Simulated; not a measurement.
# SbW (built on the sites of a database entry of MoP): phonon inputs changed

Wanted: the effect of changed and faulty phonon settings on SbW (built on the sites of a database entry of MoP).

Method: DFT PBEsol, scalar-relativistic, plane waves, PAW.

The structure was built from a prototype and need not be the compound's stable phase.

## Step 1: Set-up

It takes space group P-6m2 (No. 187, hexagonal). Conventional cell: a = 3.513 Å, b = 3.513 Å, c = 3.627 Å, α = 90.00°, β = 90.00°, γ = 120.00°. Nearest to W lie 6 Sb at 2.72 Å. Sb has 6 W at 2.72 Å nearest. Farther neighbours are not listed.

## Step 2: Zone-centre response

The cell comes from relaxations at this level that are not shown. The zone centre comes first: it holds the modes that light can see, as far as symmetry allows. No field response is asked, since the mesh shows no gap.

File input.yaml:

```yaml
crystal:
  lattice:
    - [3.5131348361, -2.8644e-06, 0.0]
    - [-1.7565649374, 3.0424654472, 0.0]
    - [0.0, 0.0, 3.6265618163]
  atoms:
    - { symbol: W, position: [0.0, 0.0, 0.0] }
    - { symbol: Sb, position: [0.3333333333, 0.6666666667, 0.5] }
kpoints:
  mp_grid: { grid: [12, 12, 10] }
hamiltonian:
  xc: pbesol
scf:
  occupations: { method: methfessel_paxton, width: 0.15 }
output:
  eigenvalues: true
phonons:
  method: dfpt
```

On the command line:

```console
dft run input.yaml --threads 4 --pin off --max-ram 7168MiB --backend cpu --events-out ev --progress --plain --runs-dir out
```

Numbers of over 12 decimals in the logs are rounded to 6 here.

The log of the run:

```text
Engine: dft, aarch64-unknown-linux-gnu
Pseudopotentials: kind: paw
Pseudopotential: W, paw, valence charge 14, recommended cutoff 420 eV (normal), W.paw
Pseudopotential: Sb, paw, valence charge 15, recommended cutoff 420 eV (normal), Sb.paw
Functional definition: PBEsol
  exchange = pbesol_x
  correlation = pbesol_c
Crystal: 2 atoms, lattice volume = 38.763 Å³
Basis set: ecut = 420 eV, 763 PW (Γ), exchange–correlation on 48×48×50 points (8 copies of the dense FFT grid, shifted against one another)
Bands: 19, of which v1, the nominal top of the filled ones, is band 15 counted from 1 (14 counted from 0)
Symmetry: 12 space group operations
k-points: 398 of 1440 (irreducible under 2 space group operations, time reversal used)
Non-local potential: W, projectors of the file, l = 0: 3, l = 1: 2, l = 2: 2, l = 3: 1
Non-local potential: Sb, projectors of the file, l = 0: 2, l = 1: 2, l = 2: 2, l = 3: 2
PAW form: soft (Blöchl's): semilocal exchange-correlation on the pseudo side does not see the compensation charge
PAW frozen core: W, regenerated for the run's functional, and the local potential with it (the file was generated under x = pbe(κ = 0.804, μ = 0.219515), c = pbe(β = 0.066725))
PAW frozen core: Sb, regenerated for the run's functional, and the local potential with it (the file was generated under x = pbe(κ = 0.804, μ = 0.219515), c = pbe(β = 0.066725))
PAW one-centre angular grid: W, 590 points (default); XC on 64 Gauss nodes
PAW one-centre angular grid: Sb, 590 points (default); XC on 64 Gauss nodes
Initial density: superposition of atomic densities (neutral atoms: chi_scale 0, normalization atom), corrected by the library's trained network
Initial wavefunctions: pseudopotential atomic-orbital guess
Functional: x = pbesol(κ = 0.804, μ = 0.123457), c = pbesol(β = 0.046)
SCF iter   1: F=—  HF=-16663.323219 eV  |F-HF|=—  |Δ(HF+E_count)|=         —  Δρ=8.30e-3  dr2=8.61e-3  ethr=1.77e-3  ⟨swp⟩=5.3  Hψ=38903  notcnv=0
preconditioner: auto → none  [metal: Δε(μ)=0.039 eV  Ē_g=7.784 eV  σ=0.150 eV  W_gap=0.21  n_scr=8 (ndim 8)  ℏωp=19.8 eV  f_vac=0.000  D(μ)=1.10/eV (n_scr^D=8)  sad-step TF]
SCF iter   2: F=—  HF=-16663.322593 eV  |F-HF|=—  |Δ(HF+E_count)|=   6.25e-4  S|Δr|=    0.00e0  Δρ=4.69e-3  dr2=2.88e-3  ethr=2.97e-5  ⟨swp⟩=1.0  Hψ=10746  notcnv=0
SCF iter   3: F=—  HF=-16663.322597 eV  |F-HF|=—  |Δ(HF+E_count)|=   3.25e-6  S|Δr|=    0.00e0  Δρ=4.13e-4  dr2=4.91e-5  ethr=9.92e-6  ⟨swp⟩=1.0  Hψ=7503  notcnv=0
SCF iter   4: F=—  HF=-16663.322583 eV  |F-HF|=—  |Δ(HF+E_count)|=   1.41e-5  S|Δr|=    0.00e0  Δρ=8.19e-5  dr2=7.80e-7  ethr=1.69e-7  ⟨swp⟩=2.0  Hψ=11663  notcnv=0
SCF iter   5: F=—  HF=-16663.322581 eV  |F-HF|=—  |Δ(HF+E_count)|=   1.08e-6  S|Δr|=    0.00e0  Δρ=1.11e-5  dr2=1.85e-8  ethr=2.69e-9  ⟨swp⟩=2.0  Hψ=11609  notcnv=0
SCF iter   6: F=—  HF=-16663.322581 eV  |F-HF|=—  |Δ(HF+E_count)|=   2.50e-9  S|Δr|=    0.00e0  Δρ=1.87e-6  dr2=5.89e-10  ethr=6.36e-11  ⟨swp⟩=2.1  Hψ=12427  notcnv=0
SCF iter   7: F=—  HF=-16663.322581 eV  |F-HF|=—  |Δ(HF+E_count)|=  3.27e-11  S|Δr|=    0.00e0  Δρ=2.83e-7  dr2=2.58e-11  ethr=2.03e-12  ⟨swp⟩=2.0  Hψ=12920  notcnv=0
SCF iter   8: F=-16663.322581 eV  HF=-16663.322581 eV  |F-HF|=7.28e-12  |Δ(HF+E_count)|=    0.00e0  S|Δr|=    0.00e0  Δρ=4.71e-8  dr2=1.68e-12  ethr=1.00e-12  ⟨swp⟩=6.5  Hψ=31703  notcnv=0
SCF 1 converged in 8 iterations: F = -16663.322581 eV  dr2 = 1.68e-12
  greatest PAW one-centre occupation: 1.000 electrons in one spin orbital (limit 2), on the W atom at site 0 (counted from 0), in its partial waves of l = 0
DFPT response loops at Γ: preconditioner auto → Kerker (q_TF=auto, 2.599 Å⁻¹) (partly filled bands, converged f_vac=0.000); β = 1.00, the filter's whole step (`scf.mixing.beta` (0.50) is not read by the response loops under this deck's `scf.mixing.preconditioner`; to damp them name `kerker` or `kerker_dos`, under which they read `scf.mixing.beta`, and type it under 1.00, their step now; both keys bind the ground state too); Broyden in place of MSR1
SCF converged after 8 iterations
Stability not checked: this state was not tested for a lower state beside it, because cold or Methfessel-Paxton smearing, or corrected tetrahedra, fill the levels in a way that the test cannot read (fill_not_monotonic; see scf.lower_state_search)
Free energy (F): -16663.322581 eV
Harris-Foulkes:  -16663.322581 eV  (|F-HF|=7.28e-12)
Internal energy: -16663.322185 eV  (E = F + TS)
E sigma→0 (E₀):  -16663.322482 eV
Entropy (-TS):   -0.000397 eV (-0.198 meV/atom)
Fermi energy:    17.688971 eV
Step filling:    the computed levels leave a gap of 0.0000 eV = 0.0 smearing widths at the electron count; against every level under it full and every level over it empty, smearing changes F+E_penalty+E_count by -0.513 meV and its σ→0 estimate by -0.414 meV
--- Per-component energies (eV) ---
  E_band       = -211.238677
  E_kinetic    = 662.458852
  E_local      = -2020.594930  (includes V_loc(G=0)·N_el)
  E_nonlocal   = 372.531387
  E_hartree    = 869.629346
  E_xc         = -403.343916
  E_vxc        = -336.316053  (∫ρ·V_xc dr)
  E_paw        = -12940.132600  (= ΣΔE_a)
  E_vpaw       = -628.576549  (= ΣTr[D̂ρ^β])
  E_aug_tail   = -0.000063  (compensation charges beyond the density's cutoff)
  E_ewald      = -3204.423910
  E_core_change = 0.553649  (= ΣΔE_core)
  E_smearing   = -0.000397  (= −TS)
  E_closure    = 0.000000  (closes the sum)
  Σ components = -16663.322581   (vs F -16663.322581, Δ=0.00e0)
--- Band table (eV; the first three rows and the last of 398) ---
  k-point 0: bands = [... 11 lower, 15.1186, 15.1186, 16.6937, 17.6615, 17.6615, 22.2605, 22.2605, 22.5766]
  k-point 1: bands = [... 11 lower, 15.1863, 15.1863, 16.6126, 17.4880, 17.4880, 22.4142, 22.4142, 22.9881]
  k-point 2: bands = [... 11 lower, 15.3723, 15.3723, 16.7321, 17.1056, 17.1056, 22.5461, 22.5461, 23.5647]
  k-point 397: bands = [... 11 lower, 12.3018, 14.2206, 15.5823, 18.4399, 19.3006, 20.4397, 20.5268, 22.6652]
--- Phonons (Γ-DFPT): 4 representative perturbations + reference, on 398 of 1440 k-points (Σ response iterations 12) ---
  k mesh reduced under 2 symmetry operations, with k and −k counted as one. Each operation leaves every solved perturbation unchanged. A smaller set is not used because it would not reduce the number of displacements times k-points to solve
  ASR residual: 7.501e-5 → 0.000e0 eV/Å²; symmetrization residual: 1.671e-4 eV/Å²
  ASR residual per site (eV/Å²): 3.24e-5 7.50e-5
  Γ frequencies (cm⁻¹): 0.00 0.00 0.00 208.33 208.33 230.07
  non-analytic LO–TO correction: not included (Born effective charges unavailable; polar crystals: no LO–TO splitting at Γ)
```

Elapsed: 41 s, on 4 threads of Arm Neoverse V1, shared host; peak memory 1.1 GiB; 2.5 min of CPU time.

This step gave:

| Property | Result |
| --- | --- |
| volume per atom | 19.38 Å³ |
| gap on the k-mesh | 0 eV |
| sum-rule residual before enforcement | 7.50e-5 eV/Å² |
| point group | -6m2 |
| highest optical mode at the zone centre (no LO-TO term) | 230.1 cm⁻¹ |
| lowest optical zone-centre mode | 208.3 cm⁻¹ |

Patterns of degenerate modes are one choice out of their space. Modes at Γ, with each element's share of the kinetic energy:

```
mode  frequency (cm⁻¹)  symmetry  W %  Sb %
   1               0.0  acoustic   60    40
   2               0.0  acoustic   60    40
   3               0.0  acoustic   60    40
   4             208.3        E'   40    60
   5             208.3        E'   40    60
   6             230.1      A2''   40    60
```

Displacements in mode 4 (208.3 cm⁻¹), the largest set to 1:
```
W1   0.00 -0.66  0.00
Sb2  0.00  1.00  0.00
```

Displacements in mode 6 (230.1 cm⁻¹), the largest set to 1:
```
W1   0.00  0.00 -0.66
Sb2  0.00  0.00  1.00
```

Before it was imposed, the acoustic sum rule was missed by 7.5e-5 eV/Å². Small misses are needed for a sound result but don't prove that mesh and cutoff are converged. The lowest optical mode is real, 208 cm⁻¹.

## Step 3: The dispersion

Stability and thermal properties need the whole zone. Linear response on a 3×3×2 q mesh gives force constants as far as a supercell of that size would.

input.yaml, the sections that differ from step 2:

```yaml
phonons:
  method: dfpt
  qmesh: [3, 3, 2]
  temperatures: { t_max: 1000, t_step: 50 }
  qpath:
    path:
      - [[0.0, 0.0, 0.0], [0.5, 0.0, 0.0], [0.33333333, 0.33333333, 0.0], [0.0, 0.0, 0.0], [0.0, 0.0, 0.5], [0.5, 0.0, 0.5], [0.33333333, 0.33333333, 0.5], [0.0, 0.0, 0.5]]
      - [[0.5, 0.0, 0.5], [0.5, 0.0, 0.0]]
      - [[0.33333333, 0.33333333, 0.5], [0.33333333, 0.33333333, 0.0]]
    npoints: 10
# crystal, kpoints, hamiltonian, scf, output: as in step 2
```

The log of the run:

```text
[...]
Crystal: 2 atoms, lattice volume = 38.763 Å³
Basis set: ecut = 420 eV, 763 PW (Γ), exchange–correlation on 48×48×50 points (8 copies of the dense FFT grid, shifted against one another)
Bands: 19, of which v1, the nominal top of the filled ones, is band 15 counted from 1 (14 counted from 0)
Symmetry: 12 space group operations
k-points: 114 of 1440 (time reversal used)
[...]
SCF iter   1: F=—  HF=-16663.323218 eV  |F-HF|=—  |Δ(HF+E_count)|=         —  Δρ=8.30e-3  dr2=8.61e-3  ethr=1.77e-3  ⟨swp⟩=5.3  Hψ=11107  notcnv=0
[...]
SCF iter   8: F=-16663.322581 eV  HF=-16663.322581 eV  |F-HF|=3.64e-12  |Δ(HF+E_count)|=    0.00e0  S|Δr|=    0.00e0  Δρ=4.76e-8  dr2=1.72e-12  ethr=1.00e-12  ⟨swp⟩=6.5  Hψ=9071  notcnv=0
SCF 1 converged in 8 iterations: F = -16663.322581 eV  dr2 = 1.72e-12
[...]
phonons: the bands overlap, so this run is a metal and interpolates without the dipole-dipole term. If the crystal is really an insulator or semiconductor, its LO-TO splitting is missing
NSCF: frozen V_eff on 114 k-points
[...]
DFPT response loops at q = (0, 0, 0) (fractional): preconditioner auto → Kerker (q_TF=auto, 2.599 Å⁻¹) (partly filled bands, converged f_vac=0.000); β = 1.00, the filter's whole step (`scf.mixing.beta` (0.50) is not read by the response loops under this deck's `scf.mixing.preconditioner`; to damp them name `kerker` or `kerker_dos`, under which they read `scf.mixing.beta`, and type it under 1.00, their step now; both keys bind the ground state too); Broyden in place of MSR1
[...]
SCF converged after 8 iterations
[...]
Free energy (F): -16663.322581 eV
[...]
Internal energy: -16663.322185 eV  (E = F + TS)
E sigma→0 (E₀):  -16663.322482 eV
Entropy (-TS):   -0.000397 eV (-0.198 meV/atom)
Fermi energy:    17.688971 eV
[...]
--- Band table (eV; the first three rows and the last of 114) ---
  k-point 0: bands = [... 11 lower, 15.1186, 15.1186, 16.6937, 17.6615, 17.6615, 22.2605, 22.2605, 22.5766]
  k-point 1: bands = [... 11 lower, 15.1863, 15.1863, 16.6126, 17.4880, 17.4880, 22.4142, 22.4142, 22.9881]
  k-point 2: bands = [... 11 lower, 15.3723, 15.3723, 16.7321, 17.1056, 17.1056, 22.5461, 22.5461, 23.5647]
  k-point 113: bands = [... 11 lower, 12.5161, 14.0896, 16.0787, 18.4979, 18.7255, 20.5969, 21.1428, 21.7267]
--- Phonons (Γ-DFPT): 4 representative perturbations + reference (Σ response iterations 12) ---
  ASR residual: 7.240e-5 → 0.000e0 eV/Å²; symmetrization residual: 7.467e-5 eV/Å²
  ASR residual per site (eV/Å²): 5.78e-5 7.24e-5
  Γ frequencies (cm⁻¹): 0.00 0.00 0.00 208.33 208.33 230.07
--- Phonons (arbitrary-q DFPT): 6 irreducible q on the 3×3×2 mesh ---
  q = [0.0000, 0.0000, 0.0000] (star 1, of the zone-centre solve; hermiticity 1.05e-5, symmetrization 7.72e-8): -0.00 -0.00 -0.00 208.33 208.33 230.07
  q = [0.0000, 0.0000, -0.5000] (star 1, 4 solved perturbations in 1116 linear systems a pass and spin channel, the states on 444 of 1440 k-point pairs; hermiticity 2.43e-7, symmetrization 1.10e-7): 123.80 123.80 145.70 145.70 158.79 216.67
[...]
sum rule: each row above includes the acoustic sum rule's correction from the zone centre's row sums; it moved no ω² by more than (0.40 cm⁻¹)²
  mesh force constants: q→R imaginary residual 0.00e0; ASR residual 7.240e-5 → 0.000e0 eV/Å²; symmetrization residual 1.599e-14 eV/Å²
  interpolated dispersion: 93 rows × 6 modes
  density of states and harmonic sums: on the 21×21×18 q-mesh, interpolated from the force constants of a 3×3×2 supercell (no non-analytic term)
  largest difference from the sums on the solved wave vectors: F 3.97e-2 eV, S 5.40e-5 and C_V 1.43e-5 eV/K
  zero-point energy: 0.055035 eV/cell   skipped modes (ω ≤ 0): 3   left out of the sums: 6.30e-5 of the cell's modes: C_V's classical limit lies that fraction below 3 k_B per atom; for a crystal, a wire or a layer, F and S can be off by more, and a phonons.interpolated_qmesh denser along its periods is the remedy for the sampling
```

Wall time 4.8 min (4 threads); peak memory 1.7 GiB.

This step gave:

- sum-rule residual before enforcement: 7.24e-5 eV/Å²
- lowest frequency on the path: 0 cm⁻¹
- highest frequency on the path or at a solved wavevector: 230.1 cm⁻¹
- mean frequency: 148 cm⁻¹
- Debye temperature (second moment): 297 K
- logarithmic mean frequency: 132.8 cm⁻¹
- lowest mode on the q mesh (acoustic modes at Γ apart): 43.76 cm⁻¹
- zero-point energy per atom: 27.52 meV
- heat capacity at 300 K: 23.77 J/(mol atoms K)
- vibrational entropy at 300 K: 36.79 J/(mol atoms K)

Frequencies (cm⁻¹) solved at each irreducible wavevector; negative means imaginary. Frequencies by wavevector, by row:

```csv
q in reciprocal lattice units,star,mode 1,mode 2,mode 3,mode 4,mode 5,mode 6
0 0 0,1,0,0,0,208.3,208.3,230.1
0 0 -0.5,1,123.8,123.8,145.7,145.7,158.8,216.7
0 0.3333 0,6,43.8,107.1,107.3,202,204.4,214.1
0 0.3333 -0.5,6,67.2,107.8,127.2,158,216.2,224.5
0.3333 0.3333 0,2,70.1,119.4,139.3,182.7,199,206.5
0.3333 0.3333 -0.5,2,52.3,90,128,184.6,221,221.3
```

Symmetry leaves 6 wavevectors to solve. The lowest mode among them, the acoustic zeros apart, lies at q = (0, 0.333, 0) and is real, 43.8 cm⁻¹.

## Step 4: Test: finite displacements in the unit cell alone

The change under test: finite displacements in the unit cell alone. Against the base run the input also has a cap on SCF iterations.

input.yaml, the sections that differ from step 3:

```yaml
scf:
  occupations: { method: methfessel_paxton, width: 0.15 }
  max_iter: 80
phonons:
  method: fd
# crystal, kpoints, hamiltonian, output: as in step 3
```

The log of the run:

```text
Error: invalid value for `phonons.supercell`: required by the finite-displacement method on a deck with neither qmesh nor qpoints — the diagonal repeat sets the real-space truncation of the force constants; set supercell: [n1, n2, n3], or qmesh: [n1, n2, n3] to solve the wavevectors of that mesh each in its own smallest supercell, or method: dfpt for the supercell-free response
```

Elapsed: 0.01 s, on 4 threads; peak memory 0.16 GiB.

The program refused the input before any cycle.

The program's message: “Error: invalid value for `phonons.supercell`: required by the finite-displacement method on a deck with neither qmesh nor qpoints — the diagonal repeat sets the real-space truncation of the force cons …”

The fault put into the input: finite displacements without a supercell.

(Continued in part 2 of 2.)

[Logs are printed without paths, hosts, clocks, repeated set-up lines and the standing remarks that a program may print on its own settings, such as how far it seeks lower states.]

[Hosts, paths, dates, database ids (printed as entryN), source tags and the programs' standing remarks are cut or masked in the printed files.]
